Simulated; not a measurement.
# Rb on Ru(0001): change of the work function, part 2 of 4

How does one ordered layer of Rb (fcc site) change the work function of Ru(0001), and what dipole does each adsorbate carry?

Plane-wave DFT, PBE, built-in PAW.

So far, work function, upper face (eV): step 2 (the clean slab) 5.03.

## Step 3: Adsorbate added

System of this step: Rb/Ru(0001). The cell holds 17 atoms: 16 Ru and 1 Rb. Its edges and angles: a = 5.400 Å, b = 5.400 Å, c = 27.890 Å, α = 90.0°, β = 90.0°, γ = 60.0°. Vacuum lies along c.

The clean slab as it ended is repeated in the plane and the adsorbate is set on one face; the cell's size fixes the coverage, and the k-mesh shrinks with it to keep the sampling density about even. Adsorbate and upper layers relax, since the dipole depends on the height.

File input.yaml:

```yaml
crystal:
  lattice:
    - [5.4, 0.0, 0.0]
    - [2.7, 4.6765371804, 0.0]
    - [0.0, 0.0, 27.8898403024]
  atoms:
    - { symbol: Ru, position: [0.3333333333, 0.3333333333, 0.3226981547] }
    - { symbol: Ru, position: [0.0, 0.0, 0.3993712363] }
    - { symbol: Ru, position: [0.3333333333, 0.3333333333, 0.4767911156] }
    - { symbol: Ru, position: [0.0, 0.0, 0.5513548598] }
    - { symbol: Ru, position: [0.3333333333, 0.8333333333, 0.3226981547] }
    - { symbol: Ru, position: [0.0, 0.5, 0.3993712363] }
    - { symbol: Ru, position: [0.3333333333, 0.8333333333, 0.4767911156] }
    - { symbol: Ru, position: [0.0, 0.5, 0.5513548598] }
    - { symbol: Ru, position: [0.8333333333, 0.3333333333, 0.3226981547] }
    - { symbol: Ru, position: [0.5, 0.0, 0.3993712363] }
    - { symbol: Ru, position: [0.8333333333, 0.3333333333, 0.4767911156] }
    - { symbol: Ru, position: [0.5, 0.0, 0.5513548598] }
    - { symbol: Ru, position: [0.8333333333, 0.8333333333, 0.3226981547] }
    - { symbol: Ru, position: [0.5, 0.5, 0.3993712363] }
    - { symbol: Ru, position: [0.8333333333, 0.8333333333, 0.4767911156] }
    - { symbol: Ru, position: [0.5, 0.5, 0.5513548598] }
    - { symbol: Rb, position: [0.1666666667, 0.1666666667, 0.6773018453] }
kpoints:
  mp_grid: { grid: [7, 7, 1] }
hamiltonian:
  xc: pbe
scf:
  occupations: { method: fermi_dirac, width: 0.1 }
  convergence: { dr2_threshold: 1.0e-08 }
efield:
  axis: 3
  dipole_correction: true
  ramp_position: 0.97
  ramp_width: 0.06
relax:
  f_tol: 0.02
  max_steps: 60
  constraints: [{ sites: [0, 1, 4, 5, 8, 9, 12, 13] }]
output:
  bader: true
  dos: { projected: true, e_range: [-8, 4] }
  write_potential: true
  write_density: true
  volumetric_format: npy
  elf: true
```

On the command line:

```console
$ dft run input.yaml --threads 4 --pin off --max-ram 6144MiB --backend cpu --events-out ev --progress --plain --runs-dir out
```

Numbers of over 12 decimals in the logs are rounded to 6 here.

What it wrote:

```text
[...]
Crystal: 17 atoms, lattice volume = 704.311 Å³
Basis set: ecut = 420 eV, 13671 PW (Γ), exchange–correlation on 80×80×384 points (8 copies of the dense FFT grid, shifted against one another)
Bands: 159, of which v1, the nominal top of the filled ones, is band 133 counted from 1 (132 counted from 0)
Symmetry: 6 space group operations
[...]
k-points: 8 of 49 (time reversal used)
[...]
SCF iter   1: F=—  HF=-97319.383227 eV  |F-HF|=—  |Δ(HF+E_count)|=         —  Δρ=9.29e-3  dr2=1.01e1  ethr=1.77e-3  p=0.453 e·Å  D=1.16e-1 V/Å  ΔV_dip=-3.24 eV  dr2_dipole=5.42e0  V_vac-E_F(+/−)=1.57/4.82 eV  ⟨swp⟩=8.0  Hψ=5413  notcnv=0
[...]
SCF iter  12: F=-97319.240619 eV  HF=-97319.240619 eV  |F-HF|=7.14e-9  |Δ(HF+E_count)|=   4.91e-8  Δρ=3.65e-7  dr2=2.93e-9  ethr=3.77e-12  p=0.418 e·Å  D=1.07e-1 V/Å  ΔV_dip=-2.99 eV  dr2_dipole=1.04e-11  V_vac-E_F(+/−)=2.07/5.07 eV  ⟨swp⟩=11.5  Hψ=9713  notcnv=0
SCF 1 converged in 12 iterations: F = -97319.240619 eV  dr2 = 2.93e-9
[...]
relax step   1: F+E_penalty+E_count = -97319.24061897 eV  Δ(F+E_penalty+E_count) = +0.000e0 eV  max|allowed force component| = 4.849e-1 eV/Å  Δτ_max = 0.0000 Å  (12 SCF iters, accepted)
[...]
SCF iter  10: F=-97319.281279 eV  HF=-97319.281279 eV  |F-HF|=4.13e-9  |Δ(HF+E_count)|=   1.09e-8  Δρ=7.02e-7  dr2=6.91e-9  ethr=3.77e-12  p=0.426 e·Å  D=1.10e-1 V/Å  ΔV_dip=-3.05 eV  dr2_dipole=5.76e-10  V_vac-E_F(+/−)=2.01/5.07 eV  ⟨swp⟩=11.1  Hψ=9274  notcnv=0
SCF 2 converged in 10 iterations: F = -97319.281279 eV  dr2 = 6.91e-9
relax step   2: F+E_penalty+E_count = -97319.28127872 eV  Δ(F+E_penalty+E_count) = -4.066e-2 eV  max|allowed force component| = 4.406e-1 eV/Å  Δτ_max = 0.0751 Å  (10 SCF iters, accepted)
SCF iter   1: F=—  HF=-97319.353624 eV  |F-HF|=—  |Δ(HF+E_count)|=         —  Δρ=2.08e-3  dr2=2.50e-1  ethr=1.40e-3  p=0.426 e·Å  D=1.10e-1 V/Å  ΔV_dip=-3.05 eV  dr2_dipole=2.88e-3  V_vac-E_F(+/−)=2.02/5.08 eV  ⟨swp⟩=5.2  Hψ=2448  notcnv=0
[...]
SCF iter  12: F=-97319.351134 eV  HF=-97319.351134 eV  |F-HF|=7.13e-10  |Δ(HF+E_count)|=   3.39e-9  Δρ=2.90e-7  dr2=1.33e-9  ethr=3.77e-12  p=0.450 e·Å  D=1.15e-1 V/Å  ΔV_dip=-3.22 eV  dr2_dipole=2.58e-11  V_vac-E_F(+/−)=1.85/5.07 eV  ⟨swp⟩=11.6  Hψ=9229  notcnv=0
SCF 3 converged in 12 iterations: F = -97319.351134 eV  dr2 = 1.33e-9
relax step   3: F+E_penalty+E_count = -97319.35113410 eV  Δ(F+E_penalty+E_count) = -6.986e-2 eV  max|allowed force component| = 2.421e-1 eV/Å  Δτ_max = 0.1951 Å  (12 SCF iters, accepted)
[...]
relax step   4: F+E_penalty+E_count = -97319.37184404 eV  Δ(F+E_penalty+E_count) = -2.071e-2 eV  max|allowed force component| = 5.580e-2 eV/Å  Δτ_max = 0.1950 Å  (10 SCF iters, accepted)
SCF iter   1: F=—  HF=-97319.371338 eV  |F-HF|=—  |Δ(HF+E_count)|=         —  Δρ=2.29e-4  dr2=1.76e-3  ethr=6.87e-6  p=0.474 e·Å  D=1.22e-1 V/Å  ΔV_dip=-3.39 eV  dr2_dipole=1.59e-4  V_vac-E_F(+/−)=1.67/5.07 eV  ⟨swp⟩=2.5  Hψ=2289  notcnv=0
[...]
SCF iter   8: F=-97319.372713 eV  HF=-97319.372713 eV  |F-HF|=3.64e-10  |Δ(HF+E_count)|=   1.96e-8  Δρ=4.29e-7  dr2=6.44e-9  ethr=3.77e-12  p=0.471 e·Å  D=1.21e-1 V/Å  ΔV_dip=-3.38 eV  dr2_dipole=1.60e-9  V_vac-E_F(+/−)=1.69/5.07 eV  ⟨swp⟩=11.1  Hψ=9572  notcnv=0
SCF 5 converged in 8 iterations: F = -97319.372713 eV  dr2 = 6.44e-9
relax step   5: F+E_penalty+E_count = -97319.37271252 eV  Δ(F+E_penalty+E_count) = -8.685e-4 eV  max|allowed force component| = 1.626e-2 eV/Å  Δτ_max = 0.0219 Å  (8 SCF iters, accepted)
NSCF: frozen V_eff on 8 k-points
[...]
WARN: The output density's exchange-correlation potential varies sharply where the density is thin. Do not read a vacuum level from v_tot or v_xc, or from such a field of the output density. On a cell that repeats whose density bears no net charge and no dipole along the vacuum's axis use v_es (v_loc + v_h of the components); under efield.dipole_correction with no amplitude use v_es + v_field, which holds any externa [...]
SCF converged after 8 iterations
Free energy (F): -97319.372713 eV
[...]
Internal energy: -97318.710506 eV  (E = F + TS)
E sigma→0 (E₀):  -97319.041609 eV
Entropy (-TS):   -0.662207 eV (-38.953 meV/atom)
Fermi energy:    5.565529 eV
Dipole field:    D = 0.121014 V/Å  (p = 0.471018 e·Å, saw-weighted, corrected)
Work function:   Φ+ = 1.6922 eV   Φ− = 5.0673 eV
[...]
--- Forces (eV/Å), atoms counted from 1 ---
  atom   1  Ru     0.00275629     0.00159134     0.48158758
  atom   2  Ru     0.03574367     0.02063662    -0.47671820
  atom   3  Ru    -0.00141106    -0.00081467    -0.00186029
  atom   4  Ru    -0.00568372    -0.00328150    -0.00589399
  atom   5  Ru     0.00000000    -0.00318268     0.48158758
  atom   6  Ru    -0.00000000    -0.04127323    -0.47671820
  atom   7  Ru     0.00000000     0.00162935    -0.00186029
  atom   8  Ru    -0.00000000     0.00656299    -0.00589399
  atom   9  Ru    -0.00275629     0.00159134     0.48158758
  atom  10  Ru    -0.03574367     0.02063662    -0.47671820
  atom  11  Ru     0.00141106    -0.00081467    -0.00186029
  atom  12  Ru     0.00568372    -0.00328150    -0.00589399
  atom  13  Ru     0.00000000     0.00000000     0.47381513
  atom  14  Ru    -0.00000000    -0.00000000    -0.49266867
  atom  15  Ru     0.00000000    -0.00000000     0.00698984
  atom  16  Ru    -0.00000000     0.00000000     0.00424447
  atom  17  Rb     0.00000000    -0.00000000     0.01625820
  max |Σ_I F_I| component: 1.57e-5 eV/Å
--- Band table (eV; the first three rows and the last of 8) ---
  k-point 0: bands = [... 129 lower, 5.7359, 5.7998, 6.4883, 6.5244, 6.5244, 6.5660, 6.5660, 6.5890, ... 22 higher]
  k-point 1: bands = [... 129 lower, 5.6892, 5.7209, 5.9877, 6.2911, 6.3082, 6.3849, 6.4726, 6.5115, ... 22 higher]
  k-point 2: bands = [... 129 lower, 5.4222, 5.4618, 5.5966, 5.6042, 5.8908, 6.0290, 6.0496, 6.0666, ... 22 higher]
  k-point 7: bands = [... 129 lower, 5.0395, 5.1647, 5.1851, 5.2409, 5.3897, 5.4064, 5.7929, 6.0062, ... 22 higher]
--- Relaxed structure (5 steps of the walk, 5 accepted, 0 SCFs on fresh bases) ---
  F+E_penalty+E_count = -97319.37271252 eV   max|allowed force component| = 1.626e-2 eV/Å
  atoms:
    - { symbol: Ru, position: [0.333333, 0.333333, 0.322698] }
    - { symbol: Ru, position: [2.66671216701714e-17, 2.6667121670171404e-17, 0.399371] }
    - { symbol: Ru, position: [0.333715, 0.333715, 0.476805] }
    - { symbol: Ru, position: [-0.00197078, -0.00197078, 0.551391] }
    - { symbol: Ru, position: [0.333333, 0.833333, 0.322698] }
    - { symbol: Ru, position: [5.551115123125783e-17, 0.5, 0.399371] }
    - { symbol: Ru, position: [0.333715, 0.832570, 0.476805] }
    - { symbol: Ru, position: [-0.00197078, 0.503942, 0.551391] }
    - { symbol: Ru, position: [0.833333, 0.333333, 0.322698] }
    - { symbol: Ru, position: [0.5, 2.6667121670171404e-17, 0.399371] }
    - { symbol: Ru, position: [0.832570, 0.333715, 0.476805] }
    - { symbol: Ru, position: [0.503942, -0.00197078, 0.551391] }
    - { symbol: Ru, position: [0.833333, 0.833333, 0.322698] }
    - { symbol: Ru, position: [0.5, 0.5, 0.399371] }
    - { symbol: Ru, position: [0.833333, 0.833333, 0.476411] }
    - { symbol: Ru, position: [0.5, 0.5, 0.552407] }
    - { symbol: Rb, position: [0.166667, 0.166667, 0.661408] }
--- Bader charges: 17 sites ---
  site symbol  charge [e]  shift [e]
     0     Ru     -0.0523     0.0000
     1     Ru      0.0488     0.0000
     2     Ru      0.0486     0.0000
     3     Ru     -0.1906     0.0000
     4     Ru     -0.0523     0.0000
     5     Ru      0.0488     0.0000
     6     Ru      0.0487     0.0000
     7     Ru     -0.1906     0.0000
     8     Ru     -0.0523     0.0000
     9     Ru      0.0488     0.0000
    10     Ru      0.0486     0.0000
    11     Ru     -0.1906     0.0000
    12     Ru     -0.0531     0.0000
    13     Ru      0.0500     0.0000
    14     Ru      0.0534     0.0001
    15     Ru     -0.1913     0.0000
    16     Rb      0.5773     0.0000
  estimated error of the sums over rays = 5.1e-4 e
```

Run time: 3.3 min. Hardware: 4 threads of Arm Neoverse V1, shared host; peak memory 2.7 GiB.

Step by step:

```csv
step,energy less that of the first step (eV),largest force component (eV/Å)
1,0.0000,0.4849
2,-0.0407,0.4406
3,-0.1105,0.2421
4,-0.1312,0.0558
5,-0.1321,0.0163
```

The run keeps the 6 symmetry operations that it works with, so distortions that break them were not tested.

The atoms that moved most (Å):

```csv
atom,dx,dy,dz,length
Rb17,0.000,0.000,-0.443,0.443
Ru16,0.000,0.000,0.029,0.029
Ru12,0.016,-0.009,0.001,0.018
Ru8,0.000,0.018,0.001,0.018
Ru4,-0.016,-0.009,0.001,0.018
Ru15,0.000,0.000,-0.011,0.011
```

Numbers from this step:

* energy at zero smearing: -97319.0416 eV
* work function, upper face: 1.692 eV
* work function, lower face: 5.067 eV
* dipole along the normal: 0.4710 e·Å
* step between the vacuum levels: -3.375 eV

Running mean over 2.138 Å of the planar mean; the ramp of the sawtooth is left out. Table of electron's electrostatic potential energy less the Fermi level by z:

z (Å), electron's electrostatic potential energy less the Fermi level (eV) and a bar from the least value:
```
        4        5.1 ##############################
        5        5.1 ##############################
        6        5.0 ##############################
        7        3.9 ############################
        8       -6.3 #############
        9      -14.3 ##
       10      -14.7 #
       11      -14.8 #
       12      -14.6 #
       13      -14.8 #
       14      -15.3 
       15      -14.8 #
       16      -11.6 ######
       17       -0.2 ######################
       18       -2.1 ###################
       19       -2.8 ##################
       20        0.4 #######################
       21        1.4 #########################
       22        1.6 #########################
       23        1.7 #########################
       24        1.7 #########################
```

The density of states has structure finer than the step of the table below, so its rows give means over 0.25 eV, whole bins alone (the curve runs from -8 to 1.98 eV). Peaks (eV: height): -2.890: 40.6, -2.620: 46.1, -2.200: 57.3, -2.020: 41.3, -0.360: 53.6, 0.930: 41.4, 1.290: 41.0.

The density of states by energy, zero at the Fermi level; means over each step:

```csv
energy (eV),density of states (states/eV a cell)
-7.75,0
-7.50,0.278
-7.25,0.858
-7.00,0.930
-6.75,0.963
-6.50,1.09
-6.25,2.01
-6.00,7.37
-5.75,17.4
-5.50,18.4
-5.25,23.0
-5.00,19.1
-4.75,14.6
-4.50,25.7
-4.25,22.3
-4.00,18.6
-3.75,16.7
-3.50,18.5
-3.25,11.0
-3.00,20.9
-2.75,30.3
-2.50,21.5
-2.25,31.2
-2.00,33.0
-1.75,28.7
-1.50,27.4
-1.25,21.5
-1.00,16.8
-0.75,13.4
-0.50,17.6
-0.25,23.5
0.00,19.0
0.25,18.2
0.50,21.4
0.75,16.9
1.00,29.4
1.25,30.6
1.50,26.2
1.75,15.6
```

Projected DOS per atom over height of the atomic layer and energy from the Fermi level. Layers: Ru4 Ru4 Ru4 Ru4 Rb from below.

Values in states/eV, 22 rows by 5 columns, each cell a mean:
```
0.80 0.87 0.91 0.86 0.21
1.42 1.98 2.04 1.37 0.56
1.57 1.38 1.29 1.42 0.64
1.33 1.03 1.01 1.36 0.67
1.54 0.91 0.88 1.39 0.41
1.47 0.87 0.85 1.32 0.23
1.30 0.70 0.70 1.10 0.41
1.85 1.43 1.33 1.81 0.18
2.35 1.51 1.52 2.31 0.17
1.68 1.23 1.30 1.93 0.04
1.61 1.67 1.61 1.75 0.06
0.94 1.05 1.05 0.93 0.02
1.06 1.06 1.03 1.02 0.01
1.21 1.53 1.40 1.22 0.01
1.41 1.29 1.20 1.35 0.01
0.84 1.45 1.51 0.98 0.01
0.57 1.79 1.93 0.74 0.01
0.21 0.92 1.08 0.31 0.01
0.03 0.13 0.14 0.04 0.00
0.02 0.09 0.10 0.03 0.00
0.01 0.07 0.07 0.02 0.00
0.00 0.00 0.00 0.00 0.00
```
Columns: height of the atomic layer (Å) from 9 to 18.4 (not evenly spaced); rows upwards: energy from the Fermi level (eV) from -7.96 to 1.95.

Valence density in the ca plane at fractional y = 0.000, with atoms of Ru within 0.2 Å of it. It is the smooth field of the valence electrons, not physical close to the nuclei.

Ten steps, logarithmic in the rise over the least value, from '0' (0.00 × 1e0 e/Å³) to '9' (9.82 × 1e0 e/Å³), each cell a mean:
```
33336899743333347998621000000000000000000000
44334677533344335776421000000000000000000000
55433344333565433443211000000000000000000000
66433333333565433333211000000000000000000000
54433565433454334565311000000000000000000000
33335798643333346898521000000000000000000000
33336999743333347999631000000000000000000000
33336899743333347998621011211000000000000000
44334677533344335776421123432100000000000000
55433344333555433443211134553200000000000000
66433333333565433333211134554200000000000000
55433465433454334554321124443100000000000000
33335798643333346887521112221000000000000000
33336999843333347999631001110000000000000000
```
Columns run along c (16.0 Å, from fractional 0.32 to 0.89 of the cell), rows up along a (5.4 Å). Atoms in or near the plane, at fractional coordinates: Ru at (0.40, 0.00), Ru at (0.55, 0.00), Ru at (0.40, 0.50), Ru at (0.55, 0.50).

ELF in the ca plane at fractional y = 0.000, with atoms of Ru within 0.2 Å of it. It is the smooth field of the valence electrons, not physical close to the nuclei.

Values, 8 rows by 16 columns, each cell a mean:
```
0.27 0.35 0.58 0.32 0.26 0.31 0.57 0.36 0.14 0.04 0.02 0.05 0.12 0.08 0.03 0.01
0.37 0.27 0.30 0.26 0.37 0.26 0.30 0.28 0.26 0.11 0.06 0.11 0.13 0.07 0.03 0.01
0.32 0.27 0.37 0.27 0.32 0.26 0.37 0.27 0.23 0.09 0.04 0.09 0.13 0.07 0.03 0.01
0.29 0.38 0.55 0.35 0.27 0.32 0.54 0.40 0.12 0.06 0.05 0.04 0.11 0.08 0.03 0.01
0.27 0.35 0.58 0.32 0.26 0.31 0.56 0.36 0.11 0.53 0.39 0.05 0.09 0.10 0.03 0.01
0.37 0.26 0.29 0.26 0.37 0.26 0.28 0.28 0.23 0.85 0.69 0.09 0.09 0.11 0.04 0.01
0.32 0.27 0.37 0.27 0.32 0.27 0.35 0.27 0.20 0.81 0.64 0.08 0.09 0.11 0.04 0.01
0.29 0.38 0.54 0.34 0.28 0.32 0.54 0.40 0.10 0.35 0.26 0.04 0.10 0.10 0.03 0.01
```
Columns run along c (16.0 Å, from fractional 0.32 to 0.89 of the cell), rows up along a (5.4 Å). Atoms in or near the plane, at fractional coordinates: Ru at (0.40, 0.00), Ru at (0.55, 0.00), Ru at (0.40, 0.50), Ru at (0.55, 0.50).

Electrostatic potential energy in the ca plane at fractional y = 0.000, with atoms of Ru within 0.2 Å of it. With pseudopotentials it is smooth inside the atoms' cores, unlike the true potential.

Ten even steps from '0' (-83 eV) to '9' (9 eV), each cell a mean:
```
99996100489999984001699999999999999999999999
88998645799988997536899999999999999999999999
67899988999767899889999999999999999999999999
66899999999767899999999999999999999999999999
78899867899878998767999999999999999999999999
99997312689999986213799999999999999999999999
99996100389999984000699999999999999999999999
99997200489999985002699999999999999999999999
88998644799988997546899998889999999999999999
67899988999767899889999998778999999999999999
66899999999767899999999987678999999999999999
78899867899878998778999998788999999999999999
99997312689999996213799999999999999999999999
99996100389999984000699999999999999999999999
```
Columns run along c (16.0 Å, from fractional 0.32 to 0.89 of the cell; values clipped at the 3rd and 97th percentile), rows up along a (5.4 Å). Atoms in or near the plane, at fractional coordinates: Ru at (0.40, 0.00), Ru at (0.55, 0.00), Ru at (0.40, 0.50), Ru at (0.55, 0.50).

The relaxation took 5 steps and lowered the energy by 0.13 eV; the largest force on the free atoms ends at 0.016 eV/Å.

By hand: a sheet of dipoles makes a step −p/(ε₀A) in the electron's potential. With e/ε₀ = 180.95 V·Å, p = 0.4710 e·Å and A = 25.25 Å², that is −180.95 × (0.4710) / 25.25 = -3.375 eV, and the two vacuum levels of the run differ by -3.375 eV.

The covered face has 1.69 eV, -3.34 eV against the clean one; the bare back face has moved by +0.01 eV, a measure of how thin the slab is.

## Step 4: Work function against coverage

This step: plane-wave DFT, PBE, built-in PAW; work function against coverage.

The runs are now put side by side.

Numbers from this step:

| Item | Value |
| --- | --- |
| work function of the clean face | 5.030 eV |
| largest change of the work function | -3.337 eV |

Work function of the covered face against coverage:

```csv
coverage (adsorbates/nm²),work function of the covered face (eV)
0.00,5.03
3.96,1.69
```

The dipole per adsorbate comes from the change of the cell's dipole. Coverage, by row:

| coverage (1/nm²) | coverage (ML) | work function (eV) | change (eV) | dipole per adsorbate, positive end outwards (debye) | mean height of the added atoms over the highest substrate atom (Å) |
| --- | --- | --- | --- | --- | --- |
| 3.96 | 0.25 | 1.692 | -3.337 | 2.241 | 3.04 |

(Part 2 of 4 ends here.)

[Logs are printed without paths, hosts, clocks, repeated set-up lines and the standing remarks that a program may print on its own settings, such as how far it seeks lower states.]

[Hosts, paths, dates, database ids (printed as entryN), source tags and the programs' standing remarks are cut or masked in the printed files.]

[Maps of the electrostatic potential energy from the program leave out the sawtooth potential of an applied field or a dipole correction, so their vacuum need not be flat; planar profiles and work functions include it.]

[The density of states shown here was stored with 400 of the rows of the run's finer table, so its peaks can read low, often by over a quarter, or be missed, and its means over a window can be off by a tenth or more.]
